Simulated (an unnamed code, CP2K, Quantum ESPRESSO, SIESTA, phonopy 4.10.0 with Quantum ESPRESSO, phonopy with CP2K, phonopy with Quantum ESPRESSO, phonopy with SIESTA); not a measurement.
## K3Pb (Fm-3m): modes at Γ in several programs: force constants by phonopy, Quantum ESPRESSO PBE (own cell)

phonopy 4.10.0 with Quantum ESPRESSO 7.5; DFT PBE, scalar-relativistic, plane waves, SSSP efficiency pseudopotentials.

The structure was built from a prototype and need not be the compound's stable phase.

The structure is cubic, space group Fm-3m (No. 225). The conventional cell has a = 9.041 Å, b = 9.041 Å, c = 9.041 Å, α = 90.00°, β = 90.00°, γ = 90.00°. Nearest to Pb lie 8 K at 3.91 Å. K has 8 K at 3.91 Å nearest. Nearest to K lie 4 Pb at 3.91 Å and 4 K at 3.91 Å. Farther neighbours are not listed.

Numbers from this step:

```
highest optical zone-centre mode (no LO-TO term) : 94.74 cm⁻¹
lowest optical zone-centre mode                  : 45.17 cm⁻¹
```

No LO-TO term; unit eigenvectors of the mass-weighted matrix. The modes at Γ (shares of kinetic energy by element, %):

```csv
mode,frequency (cm⁻¹),symmetry,Pb %,K %
1,0.0,T1u,64,36
2,0.0,T1u,64,36
3,0.0,T1u,64,36
4,45.2,T1u,33,67
5,45.2,T1u,33,67
6,45.2,T1u,33,67
7,92.7,T2g,0,100
8,92.7,T2g,0,100
9,92.7,T2g,0,100
10,94.7,T1u,3,97
11,94.7,T1u,3,97
12,94.7,T1u,3,97
```

Displacements in mode 4 (45.2 cm⁻¹), the largest set to 1:
```
Pb1 -0.14 -0.09 -0.36
K2   0.39  0.24  1.00
K3   0.18  0.11  0.46
K4   0.18  0.11  0.46
```

Displacements in mode 11 (94.7 cm⁻¹), the largest set to 1:
```
Pb1  0.00 -0.02  0.12
K2   0.01 -0.19  1.00
K3  -0.01  0.16 -0.83
K4  -0.01  0.16 -0.83
```

The lowest optical mode at Γ lies at 45 cm⁻¹.

Q: Write an input that reproduces this.

The system, level and task follow from the heading and the kind of results. Meshes, cutoffs and thresholds can't be read from the results; these are the ones that the run used.

The input, phonons.py:

```python
import numpy as np
import phonopy

ph = phonopy.load('phonopy_disp.yaml', produce_fc=False, is_nac=False)
f = np.load('forces.npy')
ph.forces = f - f.mean(axis=1, keepdims=True)
ph.produce_force_constants()
ph.symmetrize_force_constants()
ph.run_qpoints([[0, 0, 0]])
print('THz', np.round(ph.qpoints.frequencies[0], 3))
ph.set_irreps([0, 0, 0], degeneracy_tolerance=0.05)
ph.show_irreps()
```

Started as:

```sh
> python phonons.py
```

Cost of the run (Quantum ESPRESSO, forces on displaced supercells, PBE, K3Pb, 4 atoms, k-mesh 8×8×8, supercell 1×1×1): 11 min of wall time on 4 threads of Arm Neoverse V1, shared host.

[Host names and launcher messages were left out of these logs when they were recorded.]

[Logs are printed without paths, hosts, clocks, repeated set-up lines and the standing remarks that a program may print on its own settings, such as how far it seeks lower states.]

[Hosts, paths, dates, database ids (printed as entryN), source tags and the programs' standing remarks are cut or masked in the printed files.]
